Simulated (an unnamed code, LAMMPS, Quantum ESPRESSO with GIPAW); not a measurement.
# P6Ca3O18: predicting 17O, 43Ca and 31P parameters site by site

The model is a phosphate glass of 27 atoms, P6Ca3O18, relaxed by DFT.

```xyz
27
Lattice="7.4268 0.1200 0.2432 0.1200 7.2247 -0.3311 0.2432 -0.3311 7.1359" Properties=species:S:1:pos:R:3 pbc="T T T"
P     3.7772    5.0054    2.7930
P     6.8867    4.7789    2.8394
P     0.4981    2.1645    6.5355
P     7.3804    5.5244   -0.0394
P     3.4839    1.8555    6.2079
P     7.1261    1.8490    2.5399
Ca    3.5564    1.4213    2.4126
Ca    4.0580    5.4760    6.5630
Ca    1.5913    6.8637    4.1946
O     6.3198    5.8994    6.9949
O     1.4751    5.6795    6.3304
O     7.2409    5.6997    3.9386
O     3.1053    1.3273    4.8183
O     5.4005    4.7114    2.4264
O     7.7073    5.1092    1.5124
O     7.5822    1.3308    5.7041
O     3.1644    3.6656    2.4852
O     1.9901    2.3144    6.9372
O     3.4158    6.1462    1.8238
O     6.9098    2.2789    0.9841
O     7.4059    3.7336    6.3995
O     0.9898    0.9819    2.5081
O     5.8131    1.2834    2.9532
O     4.2544    3.1467    6.2812
O     3.6439    5.4994    4.2336
O     7.3528    3.3163    3.2275
O     3.6564    1.0618    0.0321
```

Atoms are numbered through the whole cell, in this order.

```tsv
atom	surroundings	further	mean bond (Å)	bridge angle (°)
P1	Q1	next 1 P	1.566	149
P2	Q3	next 3 P	1.550	140
P3	Q3	next 3 P	1.550	137
P4	Q2	next 2 P	1.566	135
P5	Q1	next 1 P	1.575	134
P6	Q2	next 2 P	1.565	138
Ca7	Ca[6]	-	2.433	-
Ca8	Ca[6]	-	2.435	-
Ca9	Ca[6]	-	2.375	-
O10	non-bridging P-O	near 1 Ca	1.486	-
O11	non-bridging P-O	near 2 Ca	1.508	-
O12	non-bridging P-O	near 1 Ca	1.477	-
O13	non-bridging P-O	near 2 Ca	1.534	-
O14	bridging P-O-P	-	1.617	149
O15	bridging P-O-P	-	1.617	138
O16	non-bridging P-O	near 1 Ca	1.477	-
O17	non-bridging P-O	near 1 Ca	1.505	-
O18	bridging P-O-P	-	1.638	134
O19	non-bridging P-O	near 2 Ca	1.540	-
O20	bridging P-O-P	-	1.606	143
O21	bridging P-O-P	-	1.609	132
O22	non-bridging P-O	near 2 Ca	1.506	-
O23	non-bridging P-O	near 1 Ca	1.488	-
O24	non-bridging P-O	near 1 Ca	1.505	-
O25	non-bridging P-O	near 2 Ca	1.529	-
O26	bridging P-O-P	-	1.610	133
O27	non-bridging P-O	near 2 Ca	1.536	-
```

Q: Estimate the NMR parameters of these atoms (PBE; GIPAW shieldings, PAW field gradients).

Reference lines, from the same functional and files: 31P: δ = (280.8 − σ) / 1.327, zero at 85 % H3PO4, fitted to 6 measured sites in AlPO4, BPO4, CaHPO4·2H2O, GaPO4, Li3PO4 and NH4H2PO4, with a scatter of 0.93 ppm (standard error over the points kept). Those crystals were relaxed in atoms and cell by the unnamed code on the PAW set used for this model (soft_1). The σ that goes into the line is σ_iso plus the shape term of a spherical sample, 7.6 ppm here. No line is used for 43Ca: fewer than four measured compounds were at hand. Of the shifts, some of 31P (fitted from -29.55 to 10.8 ppm) lie beyond the fitted range, where the error can exceed the scatter.

σ_iso holds no macroscopic shape term. C_Q is for 17O and 43Ca.

```tsv
atom	σ_iso (ppm)	span (ppm)	δ_iso (ppm)	C_Q (MHz)	η_Q
P1	292.5	202.2	-14.6	-	-
P2	333.2	193.3	-45.2	-	-
P3	325.6	199.5	-39.5	-	-
P4	310.8	302.2	-28.4	-	-
P5	288.3	216.5	-11.4	-	-
P6	313.7	307.7	-30.6	-	-
Ca7	1130	35	-	1.87	0.89
Ca8	1142	49	-	2.50	0.34
Ca9	1092	75	-	-3.31	0.49
O10	130.1	110.9	-	-5.53	0.09
O11	137.0	97.2	-	-5.96	0.15
O12	136.8	100.6	-	-5.24	0.17
O13	116.5	108.0	-	-6.14	0.25
O14	134.5	116.0	-	-9.17	0.22
O15	127.1	105.1	-	-9.07	0.27
O16	133.3	87.1	-	-5.23	0.15
O17	114.8	146.1	-	-5.63	0.16
O18	112.3	99.6	-	-8.16	0.38
O19	116.0	82.7	-	-5.45	0.25
O20	131.0	111.7	-	-9.18	0.22
O21	124.5	101.8	-	-8.70	0.44
O22	143.6	88.7	-	-5.97	0.16
O23	127.5	120.8	-	-5.63	0.07
O24	129.8	141.7	-	-5.83	0.17
O25	112.8	113.5	-	-5.83	0.52
O26	124.5	104.8	-	-8.79	0.40
O27	108.9	86.3	-	-5.75	0.19
```

Non-bridging oxygens have smaller couplings than bridging ones (mean P_Q 5.7 against 9.0 MHz), as their bonds to the modifiers are more ionic. The mean 31P shift falls with the number of bridging anions, by 13 to 16 ppm per bridge from Q1 to Q3, the order on which Qn assignments rest, though with so few atoms angles weigh in as well. A cell this small, quenched at 20 K/ps, samples local units but gives no reliable shares of them. Strain and the lack of motion tend to raise the couplings of tetrahedral and modifier sites above measured ones. In tests on four oxide crystals this set-up gave field gradients 4 to 9 % above those of a second PAW code at oxygen, and 6 % below at Al in corundum. Semilocal functionals place the empty d states of Ca too low, which deshields neighbouring O and F too much. The k mesh (2×2×2, shifted) is coarse and was not converged for this cell.

Measured cost of this study's runs, whether or not they are used above (PBE, CaP2O6, 27 atoms, k-mesh 2×2×2), on shared hosts:

| program | run | cutoff | hardware | wall time |
| --- | --- | --- | --- | --- |
| unnamed code | SCF and fields at the nuclei | 420 eV | 4 threads of Arm Neoverse V2 | 9.5 s |

Each time is that of one step. Some steps read the files of earlier runs, which need not all be listed here.

[Logs are printed without paths, hosts, clocks, repeated set-up lines and the standing remarks that a program may print on its own settings, such as how far it seeks lower states.]

[Hosts, paths, dates, database ids (printed as entryN), source tags and the programs' standing remarks are cut or masked in the printed files.]

[Where a shifted k mesh is named, it is that of the shielding runs; field gradients and relaxations by the unnamed code can have run on the unshifted mesh.]

[This study's Quantum ESPRESSO runs used a patched development version (8.0dev).]
